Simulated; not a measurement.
# OCH3 on Zr(0001), hcp start, 2x2 cell: work function, bands and core levels, part 2 of 2

What would XPS and UPS show for OCH3 on Zr(0001), hcp start, 2x2 cell?

DFT, PBE, plane-wave PAW, default files, scalar-relativistic.

So far, work function, upper face (eV): step 2 (the clean face) 4.16; step 3 (relaxation) 2.96.

### Step 4. Bands by layer (continued)

The DOS has structure finer than the step of the table below, so its rows give means over 1 eV, whole bins alone (the curve runs from -29.5 to 1.57 eV). Peaks (eV: height): total -26.8: 98.1, -8.2: 17.1, -4.8: 13.9, 0.9: 33.5; Zr 4d -1.8: 19.1, -0.8: 25.5, 0.3: 26.3, 0.9: 29.0; Zr 5s -4.0: 3.02, -3.2: 5.40, -2.6: 6.50, -2.2: 4.60; O 2p -8.3: 5.74, -4.8: 6.99; Zr 5p* -8.2: 0.337, -0.7: 1.09, 1.0: 2.31, 1.4: 2.15.

* holds the states left over by the projection beside any projected weight of its own. Table of DOS by E, zero at the Fermi level; means over each step; 7 of 10 lines; values in states/eV/cell:

| E (eV) | total | Zr 4d | Zr 5s | O 2p | Zr 5p* | C 2p | H 1s |
| --- | --- | --- | --- | --- | --- | --- | --- |
| -29 | 0 | 0 | 0 | 0 | 0 | 0 | 0 |
| -28 | 1.46 | 0.0156 | 0.0123 | 0.00524 | 0 | 0.00348 | 7.9e-4 |
| -27 | 76.8 | 0.661 | 0.472 | 0.0334 | 0 | 0.00627 | 0.00171 |
| -26 | 17.7 | 0.0782 | 0.0278 | 4.1e-4 | 0 | 5.9e-5 | 8.1e-6 |
| -25 | 0 | 0 | 0 | 0 | 0 | 0 | 0 |
| -24 | 0 | 0 | 0 | 0 | 0 | 0 | 0 |
| -23 | 0 | 0 | 0 | 0 | 0 | 0 | 0 |
| -22 | 1.98 | 0.0723 | 0.0433 | 0.0462 | 0.0859 | 0.156 | 0.0648 |
| -21 | 0.0232 | 8.5e-4 | 5.1e-4 | 5.4e-4 | 0.00101 | 0.00183 | 7.6e-4 |
| -20 | 0 | 0 | 0 | 0 | 0 | 0 | 0 |
| -19 | 0 | 0 | 0 | 0 | 0 | 0 | 0 |
| -18 | 0 | 0 | 0 | 0 | 0 | 0 | 0 |
| -17 | 0 | 0 | 0 | 0 | 0 | 0 | 0 |
| -16 | 0 | 0 | 0 | 0 | 0 | 0 | 0 |
| -15 | 0 | 0 | 0 | 0 | 0 | 0 | 0 |
| -14 | 1.91 | 0.0301 | 0.00948 | 0.215 | 0.00994 | 0.0752 | 0.567 |
| -13 | 0.0927 | 0.00146 | 4.6e-4 | 0.0105 | 4.9e-4 | 0.00366 | 0.0276 |
| -12 | 0 | 0 | 0 | 0 | 0 | 0 | 0 |
| -11 | 0 | 0 | 0 | 0 | 0 | 0 | 0 |
| -10 | 0 | 0 | 0 | 0 | 0 | 0 | 0 |
| -9 | 0.378 | 0.0214 | 0.0114 | 0.188 | 0.00773 | 0.104 | 0.0382 |
| -8 | 5.62 | 0.205 | 0.0890 | 1.99 | 0.111 | 2.23 | 0.966 |
| -7 | 0 | 0 | 0 | 0 | 0 | 0 | 0 |
| -6 | 3.4e-4 | 0 | 3.4e-4 | 0 | 2.8e-6 | 0 | 0 |
| -5 | 4.77 | 0.415 | 0.917 | 2.10 | 0.0679 | 0.575 | 0.690 |
| -4 | 2.32 | 0.182 | 2.02 | 0.0382 | 0.0673 | 0.00666 | 0.00773 |
| -3 | 8.30 | 3.89 | 4.15 | 0.0386 | 0.207 | 0.00510 | 0.00346 |
| -2 | 18.6 | 14.8 | 3.32 | 0.0964 | 0.417 | 0.0130 | 0.00843 |
| -1 | 22.5 | 20.2 | 1.52 | 0.0436 | 0.761 | 0.00990 | 0.00989 |
| 0 | 24.8 | 21.3 | 1.86 | 0.0464 | 1.47 | 0.0105 | 0.0376 |
| 1 | 27.6 | 23.8 | 1.54 | 0.0667 | 2.07 | 0.0117 | 0.0461 |

Sums over each group's atoms; a table of it gives point samples, which can step over narrow peaks. DOS of the group against E, zero at the Fermi level; 7 of 17 lines; values in states/eV:

```csv
E (eV),other layers: Zr 4d,layer 1: Zr 4d,layer 3: Zr 4d,layer 2: Zr 4d,adsorbate: O 2p,other layers: Zr 5s,layer 1: Zr 5s
-28,0,1.5e-4,0,1.4e-4,1.8e-4,0,1.4e-4
-26,1.8e-4,0.00136,7.1e-4,0.00151,1.3e-5,8.2e-5,8.4e-4
-24,0,0,0,0,0,0,0
-22,0,0.0726,0,2.6e-4,0.0465,0,0.0433
-20,0,0,0,0,0,0,0
-18,0,0,0,0,0,0,0
-16,0,0,0,0,0,0,0
-14,0,0.0158,0,7.1e-5,0.114,0,0.00494
-12,0,0,0,0,0,0,0
-10,0,0,0,0,0,0,0
-8,0,0.131,0,0.00121,1.38,0,0.0449
-6,0,0,0,0,0,0,0
-4,0.0569,0.0596,0.0431,0.0503,0.0299,0.622,0.384
-2,3.46,3.36,4.65,5.21,0.121,1.13,1.17
0,8.05,6.15,4.72,4.16,0.0568,0.895,0.572
```

Simulated valence spectra by photon energy, shown to 13 eV, since a deeper line would dwarf them at some energies; the 100 % can be that line's tail at the edge; this run's widths, added to any smearing of the DOS itself: Gaussian 0.15 eV, Lorentzian 0.1 eV plus 0.08 an eV of depth. Table of intensity by binding energy, zero at the Fermi level; values in % of the maximum within 13 eV:

| binding energy (eV) | 21.2 eV | 40.8 eV | 1253.6 eV | 1486.7 eV | 8047.8 eV |
| --- | --- | --- | --- | --- | --- |
| -1 | 1.68 | 2.05 | 2.35 | 2.47 | 4.95 |
| 0 | 50.0 | 44.4 | 50.8 | 51.0 | 54.0 |
| 1 | 93.1 | 81.8 | 92.5 | 92.4 | 88.3 |
| 2 | 67.9 | 61.9 | 70.9 | 71.6 | 99.4 |
| 3 | 16.0 | 17.5 | 20.9 | 22.0 | 66.6 |
| 4 | 4.71 | 14.6 | 6.92 | 7.66 | 37.5 |
| 5 | 15.9 | 80.9 | 6.83 | 7.04 | 21.2 |
| 6 | 1.99 | 9.00 | 2.17 | 2.38 | 7.67 |
| 7 | 2.36 | 11.3 | 2.06 | 2.27 | 7.08 |
| 8 | 14.7 | 71.9 | 3.87 | 3.98 | 8.98 |
| 9 | 5.06 | 25.9 | 2.72 | 2.95 | 8.44 |
| 10 | 1.15 | 6.34 | 2.28 | 2.58 | 8.61 |
| 11 | 0.524 | 3.64 | 2.46 | 2.81 | 9.59 |
| 12 | - | 3.58 | 2.90 | 3.30 | 11.0 |

Maxima picked by a test of local sharpness, so broad peaks and shoulders can be missing; peaks within 0.45 eV of a curve's cut are left out. Valence peaks, by row:

| photon energy (eV) | binding energy (eV) | height (% of the maximum within 13 eV) | main shell | its share (%) |
| --- | --- | --- | --- | --- |
| 21.2 | 8.25 | 19.06 | C 2p | 42.01 |
| 21.2 | 4.85 | 19.56 | O 2p | 53.17 |
| 21.2 | 1.85 | 71.85 | Zr 4d | 98.8 |
| 21.2 | 0.85 | 100 | Zr 4d | 99.48 |
| 21.2 | 0.15 | 76.93 | Zr 4d | 99.26 |
| 40.8 | 26.85 | 126.6 | Zr 4p | 98.72 |
| 40.8 | 13.7 | 14.32 | C 2s | 34.52 |
| 40.8 | 8.25 | 94.44 | O 2p | 58.95 |
| 40.8 | 4.85 | 100 | O 2p | 78.82 |
| 40.8 | 1.85 | 65.62 | Zr 4d | 91 |
| 40.8 | 0.85 | 87.24 | Zr 4d | 96.37 |
| 40.8 | 0.15 | 68.19 | Zr 4d | 95.41 |
| 1254 | 26.8 | 392.2 | Zr 4p | 99.64 |
| 1254 | 13.75 | 5.977 | Zr 4p | 51.86 |
| 1254 | 8.3 | 4.691 | Zr 4p | 33.02 |
| 1254 | 4.8 | 8.041 | Zr 4d | 40.64 |
| 1254 | 1.9 | 73.86 | Zr 4d | 91.83 |
| 1254 | 0.8 | 100 | Zr 4d | 95.65 |
| 1254 | 0.15 | 77.85 | Zr 4d | 94.77 |
| 1487 | 26.8 | 457 | Zr 4p | 99.68 |
| 1487 | 13.75 | 6.486 | Zr 4p | 55.7 |
| 1487 | 8.3 | 4.754 | Zr 4p | 37.98 |
| 1487 | 4.8 | 8.247 | Zr 4d | 38.82 |
| 1487 | 1.9 | 74.39 | Zr 4d | 90.37 |
| 1487 | 0.8 | 100 | Zr 4d | 94.83 |
| 1487 | 0.15 | 78.04 | Zr 4d | 93.8 |
| 8048 | 26.8 | 1673 | Zr 4p | 99.81 |
| 8048 | 13.85 | 17.34 | Zr 4p | 77.47 |
| 8048 | 8.35 | 9.957 | Zr 4p | 66.77 |
| 8048 | 2.15 | 100 | Zr 5s | 55.99 |
| 8048 | 0.8 | 99.3 | Zr 4d | 64.29 |
| 8048 | 0.2 | 82.93 | Zr 4d | 59.19 |

The planar mean, electrostatic potential oscillates, so the rows of the table below give means over windows of 1 Å about each position, cut where the curve ends. Its maxima inside the range that stand out by 2 % of the span (Å: eV): 1.4: 4.21, 8.9: -0.109, 11.4: 0.160, 14.0: -0.848, 17.4: 2.22. Its minima: 7.4: -18.0, 10.1: -17.9, 12.7: -17.8, 15.3: -17.6, 18.3: -0.598.

From the Fermi level. The planar mean, electrostatic potential by z; means over each step:

z (Å), planar mean, electrostatic potential (eV) and a bar from the least value:
```
        0        3.7 #############################
        1        4.0 ##############################
        2        4.2 ##############################
        3        4.2 ##############################
        4        4.2 ##############################
        5        3.9 #############################
        6        1.6 ##########################
        7      -10.9 #######
        8      -10.5 #######
        9       -2.3 ####################
       10      -15.1 
       11       -4.1 #################
       12       -6.4 ##############
       13      -13.9 ##
       14       -2.6 ###################
       15      -13.9 ##
       16       -7.1 ############
       17        1.0 #########################
       18        0.4 ########################
       19        2.0 ###########################
       20        2.9 ############################
       21        3.0 ############################
       22        3.0 ############################
       23        3.0 ############################
       24        3.0 ############################
       25        3.2 ############################
```

The intensity has structure finer than the step of the table below, so its rows give means over 1 eV, whole bins alone (the curve runs from -29.5 to 1.38 eV). Peaks (eV: height): C K -8.2: 99.7, -4.8: 36.3; C K, E along x -8.2: 120, -4.8: 54.0; C K, E along y -8.2: 120, -4.8: 54.0; C K, E along z -21.8: 9.28, -8.3: 64.4; O K -8.3: 72.6, -4.8: 99.8.

Shapes are the site's partial DOS without matrix elements, which overweights lines from ligand s bands. The intensity by emission energy less the core level's binding energy, zero at the Fermi level; means over each step; 7 of 9 lines; values in % of the unpolarised maximum:

```csv
emission energy less the core level's binding energy (eV),C K,"C K, E along x","C K, E along y","C K, E along z",O K,"O K, E along x","O K, E along y"
-29,0.150,0.0552,0.0552,0.340,0.231,0.211,0.211
-28,0.236,0.0677,0.0677,0.573,0.431,0.414,0.414
-27,0.280,0.0786,0.0786,0.684,0.551,0.570,0.570
-26,0.270,0.0772,0.0773,0.656,0.378,0.372,0.372
-25,0.339,0.0795,0.0795,0.858,0.270,0.210,0.210
-24,0.570,0.0869,0.0869,1.54,0.285,0.151,0.151
-23,1.30,0.0974,0.0975,3.71,0.456,0.133,0.133
-22,2.83,0.111,0.111,8.26,0.821,0.130,0.130
-21,2.01,0.128,0.128,5.78,0.644,0.137,0.137
-20,0.845,0.150,0.150,2.24,0.385,0.150,0.150
-19,0.499,0.178,0.178,1.14,0.335,0.170,0.170
-18,0.406,0.215,0.215,0.787,0.370,0.198,0.198
-17,0.416,0.266,0.266,0.716,0.477,0.236,0.236
-16,0.522,0.336,0.336,0.895,0.736,0.290,0.290
-15,0.906,0.439,0.440,1.84,1.60,0.366,0.367
-14,2.33,0.600,0.600,5.78,4.69,0.482,0.482
-13,1.91,0.870,0.870,3.98,3.48,0.670,0.670
-12,1.50,1.38,1.38,1.74,1.91,1.01,1.01
-11,2.34,2.53,2.53,1.96,2.45,1.74,1.74
-10,5.65,6.24,6.25,4.44,5.46,3.94,3.94
-9,31.1,33.5,33.5,26.4,27.7,18.4,18.4
-8,69.5,84.5,84.5,39.5,51.3,43.1,43.1
-7,11.9,14.9,14.9,6.05,11.0,10.8,10.8
-6,5.58,7.38,7.38,1.99,10.7,14.1,14.2
-5,23.5,34.7,34.7,1.10,65.9,97.9,97.9
-4,6.41,9.17,9.16,0.899,19.6,28.6,28.6
-3,1.68,1.95,1.94,1.14,5.23,7.26,7.26
-2,1.40,1.04,1.04,2.12,5.48,7.34,7.34
-1,1.06,0.788,0.788,1.59,3.06,4.01,4.01
0,0.629,0.545,0.544,0.774,1.59,2.07,2.07
```

Window up to 1.6 eV. Shell moments, by row:

```csv
element,shell,occupied states an atom,centre of occupied part (eV),rms width of occupied part (eV),centre up to the window's top (eV),rms width up to the window's top (eV)
H,1s,0.8009,-8.879,4.073,-8.588,4.341
C,2s,1.061,-15.12,3.885,-14.64,4.687
C,2p,3.192,-8.419,3.674,-8.364,3.732
O,2s,1.642,-20.31,4.439,-20.12,4.831
O,2p,4.826,-7.025,3.394,-6.855,3.549
Zr,5s,0.8471,-3.607,4.946,-2.912,4.809
Zr,4p,5.912,-26.83,0.3273,-26.83,0.3273
Zr,5p*,0.141,-2.596,4.362,-0.561,3.269
Zr,4d,3.091,-1.793,3.387,-0.6179,2.851
```

Recipe: projected DOS times atomic cross section and asymmetry factor (linear light, 54.7° from the polarisation), occupied states only, Fermi edge at 77 K, a Lorentzian width of 0.1 eV growing by 0.08 eV per eV of binding energy, and a resolution of 0.15 eV. Each atom is damped by exp[−depth/(λ cos θ)], θ = 30° from the normal, λ from the universal curve. Curves are cut 10 eV under the photon energy, above any shell that the free atom's threshold puts out of reach, or at the lower edge of the window: 11.2 eV at 21.2 eV, 29.6 eV at 40.8 eV, 29.6 eV at 1253.6 eV, 29.6 eV at 1486.7 eV and 29.6 eV at 8047.8 eV. A star in tables and legends marks shells that hold the states left over by the projection (0.7 % of the filled ones), a stand-in for orbitals that the files don't project on. Matrix elements of the solid and inelastic losses aren't modelled, nor non-dipole terms, which matter above 3 keV.

Share of each shell in the spectrum's area (%), by photon energy:

| shell | 21.2 eV | 40.8 eV | 1253.6 eV | 1486.7 eV | 8047.8 eV |
| --- | --- | --- | --- | --- | --- |
| H 1s | 2.1 | 1.7 | 0.0 | 0.0 | 0.0 |
| C 2p | 5.1 | 6.5 | 0.0 | 0.0 | 0.0 |
| O 2s | 0.0 | 1.6 | 1.0 | 0.9 | 0.4 |
| O 2p | 7.8 | 18.7 | 0.2 | 0.2 | 0.0 |
| Zr 5s | 0.1 | 0.3 | 1.2 | 1.3 | 3.3 |
| Zr 4p | 0.0 | 48.0 | 83.4 | 85.3 | 93.6 |
| Zr 4d | 84.9 | 21.9 | 13.8 | 12.0 | 2.4 |

Cross sections used, in Mb an electron:

```csv
shell,21.2 eV,40.8 eV,1253.6 eV,1486.7 eV,8047.8 eV
H 1s,1.9,0.29,5.4e-6,3.0e-6,9.6e-9
C 2p,2.7,0.84,1.9e-5,9.8e-6,1.2e-8
O 2s,-,0.40,0.0015,9.4e-4,7.3e-6
O 2p,2.7,1.6,1.2e-4,6.3e-5,9.4e-8
Zr 5s,0.033,0.038,3.0e-4,2.2e-4,7.7e-6
Zr 4p,-,1.0,0.0033,0.0024,3.5e-5
Zr 4d,5.5,0.79,9.3e-4,5.6e-4,1.5e-6
```

Regions along c: top from 16.0 to 22.4 Å, middle from 10.5 to 15.4 Å, bottom from 3.5 to 9.9 Å. The top region begins above the slab's first layer, so it holds the added atoms alone, and the space between regions isn't listed.

The largest force component on a free atom is 0.009 eV/Å, so the atoms are at rest for these settings too. At the Fermi level the DOS is 27.40 states/eV a cell, and on the broadened curves Zr 4d holds 86 % of the total there.

### Step 5. Core levels by total-energy differences

XPS shifts tell sites apart. Each chosen atom gets a core hole in a self-consistent pass of its own.

File input.yaml:

```yaml
crystal:
  lattice:
    - [6.46, 0.0, 0.0]
    - [3.23, 5.5945241084, 0.0]
    - [0.0, 0.0, 25.705]
  atoms:
    - { symbol: H, position: [0.494078522, 0.334118916, 0.7171287667] }
    - { symbol: H, position: [0.17317096, 0.493289119, 0.7171463939] }
    - { symbol: H, position: [0.334936791, 0.1723698282, 0.7171333794] }
    - { symbol: C_h, position: [0.3340348768, 0.3332698619, 0.7027903793] }
    - { symbol: O_h, position: [0.3339472026, 0.3333325402, 0.646619579] }
    - { symbol: Zr_h, position: [0.0004329948, -2.03076e-05, 0.5837533152] }
    - { symbol: Zr, position: [0.4989306694, 0.0022637544, 0.5954672038] }
    - { symbol: Zr, position: [0.0023968371, 0.4986704354, 0.5954821149] }
    - { symbol: Zr_h, position: [0.4987788363, 0.4991300911, 0.5954619884] }
    - { symbol: Zr, position: [0.8282000537, 0.344029734, 0.4950089501] }
    - { symbol: Zr, position: [0.3335365971, 0.3333451972, 0.4997101238] }
    - { symbol: Zr, position: [0.8282502892, 0.8279781854, 0.4950339394] }
    - { symbol: Zr, position: [0.3443197562, 0.827977232, 0.4949742005] }
    - { symbol: Zr_h, position: [0.0, 0.0, 0.392336121] }
    - { symbol: Zr, position: [0.5, 0.0, 0.392336121] }
    - { symbol: Zr, position: [0.0, 0.5, 0.392336121] }
    - { symbol: Zr, position: [0.5, 0.5, 0.392336121] }
    - { symbol: Zr, position: [0.833333333, 0.333333333, 0.291772029] }
    - { symbol: Zr, position: [0.333333333, 0.333333333, 0.291772029] }
    - { symbol: Zr, position: [0.833333333, 0.833333333, 0.291772029] }
    - { symbol: Zr, position: [0.333333333, 0.833333333, 0.291772029] }
kpoints:
  mp_grid: { grid: [6, 6, 1] }
scf:
  occupations: { method: fermi_dirac, width: 0.05 }
  n_extra_bands: 16
hamiltonian:
  xc: pbe
  pseudopotentials: { kind: paw }
output:
  forces: true
  write_potential: true
  volumetric_format: []
  core_levels:
    shells: { C_h: "1s", O_h: "1s", Zr_h: "3d" }
    counted_from: fermi_level
    add_spin: false
efield:
  axis: 3
  dipole_correction: true
```

Launch:

```console
dft run input.yaml --threads 8 --pin off --max-ram 20480MiB --backend cpu --events-out ev --progress --plain --runs-dir out
```

Elapsed: 2 min, on 8 threads of AMD EPYC 9R45, shared host; peak memory 4.9 GiB; 16 min of CPU time.

Each level is the free energy with the hole less that without it. The electron goes to the Fermi level, so the difference is a binding energy from E_F. The hole's nearest image is 6.5 Å away, and the holes carry no spin, so absolute levels are rough.

| atom | region | shell | level (eV) | shift (eV) | potential at nucleus, shift (V) | j lines (eV) | doubts |
| --- | --- | --- | --- | --- | --- | --- | --- |
| C4 | adsorbate | 1s | 285.82 | - | +0.00 | - | - |
| O5 | adsorbate | 1s | 531.63 | - | +0.00 | - | - |
| Zr6 | layer 1 | 3d | 177.81 | -0.08 | +0.07 | 179.24 / 176.86 | - |
| Zr9 | layer 1 | 3d | 178.14 | +0.25 | +0.36 | 179.57 / 177.19 | - |
| Zr14 | layer 3 | 3d | 177.89 | +0.00 | +0.00 | 179.32 / 176.93 | - |

Levels of p, d and f shells are means over their two j lines, weighted by degeneracy; the splitting comes from the atom's own solve. Shifts count from the last listed atom of each element. A higher potential at the nucleus binds core electrons more tightly, so that column is a rough initial-state shift.

The Zr 3d lines of the listed atoms alone (other atoms of the cell aren't counted), as Gaussians 0.8 eV wide, no depth weighting. Intensity against Zr 3d level; read off at these points:

| Zr 3d level (eV) | intensity (%) |
| --- | --- |
| 175.40 | 0.00513 |
| 175.60 | 0.0561 |
| 175.80 | 0.438 |
| 176.00 | 2.42 |
| 176.20 | 9.68 |
| 176.40 | 27.8 |
| 176.60 | 57.8 |
| 176.80 | 88.3 |
| 177.00 | 99.9 |
| 177.20 | 84.6 |
| 177.40 | 54.0 |
| 177.60 | 25.9 |
| 177.80 | 9.30 |
| 178.00 | 2.51 |
| 178.20 | 0.816 |
| 178.40 | 1.92 |
| 178.60 | 7.17 |
| 178.80 | 20.0 |
| 179.00 | 40.5 |
| 179.20 | 60.2 |
| 179.37 | 66.7 |
| 179.40 | 66.4 |
| 179.60 | 54.9 |
| 179.80 | 34.2 |
| 180.00 | 16.0 |
| 180.20 | 5.59 |
| 180.40 | 1.44 |
| 180.60 | 0.271 |
| 180.80 | 0.0369 |
| 181.00 | 0.00357 |

### Step 6. Outcome

- work function: 2.96 eV (other face 4.21 eV)
- change from the clean face: -1.20 eV
- Zr 4d centre of the filled part above −10 eV, from the plotted curve, layer 1: -1.43 eV
- Zr 4d centre of the filled part above −10 eV, from the plotted curve, layer 3: -1.39 eV
- Zr core shifts among the listed atoms, from the last listed one: -0.08 to +0.25 eV

In words: The Fermi level of OCH3 on Zr(0001), hcp start, 2x2 cell lies 2.96 eV (other face 4.21 eV) below the vacuum, a change of -1.20 eV from the clean face. Only the strongest levels a point were stored, too few to count surface states. After relaxation O5 stands 1.39 Å above the top layer, bonded to 3 Zr atoms at 2.27 Å. The bare lower face differs from the lower face of the clean 1×1 slab by 0.02 eV, a measure of the error from mesh and slab. Core shifts: Zr -0.08 to +0.25 eV. Among the sites run, the most bound Zr 3d level is that of Zr9 (layer 1), bonded to 9 Zr and 1 O; the least bound, 0.33 eV shallower, that of Zr6 (layer 1), bonded to 9 Zr. At 21.2 eV the valence spectrum has its highest listed peaks within 10.8 eV at 0.1 eV (Zr 4d), 0.8 eV (Zr 4d) and 1.9 eV (Zr 4d). At 1486.7 eV the valence spectrum has its highest listed peaks within 13 eV at 0.1 eV (Zr 4d), 0.8 eV (Zr 4d) and 1.9 eV (Zr 4d), and the deeper Zr 4p line at 26.8 eV is higher still (without the spin–orbit splitting that a measurement shows). The shell named is the one with most of the intensity, cross sections included, not always the one with most states there. The run has no spin polarisation and ends without a clear gap; with its odd electron count, a magnetic or distorted insulating state may lie lower. The slab's own atoms span 7.8 Å, so bulk bands appear as a few quantum-well levels, and states of the two faces can mix. The program warns of density or levels in the vacuum in some of these runs, so vacuum levels and energy differences can be a little off.

[Logs are printed without paths, hosts, clocks, repeated set-up lines and the standing remarks that a program may print on its own settings, such as how far it seeks lower states.]

[Hosts, paths, dates, database ids (printed as entryN), source tags and the programs' standing remarks are cut or masked in the printed files.]

[Maps of the electrostatic potential energy from the program leave out the sawtooth potential of an applied field or a dipole correction, so their vacuum need not be flat; work functions include it.]
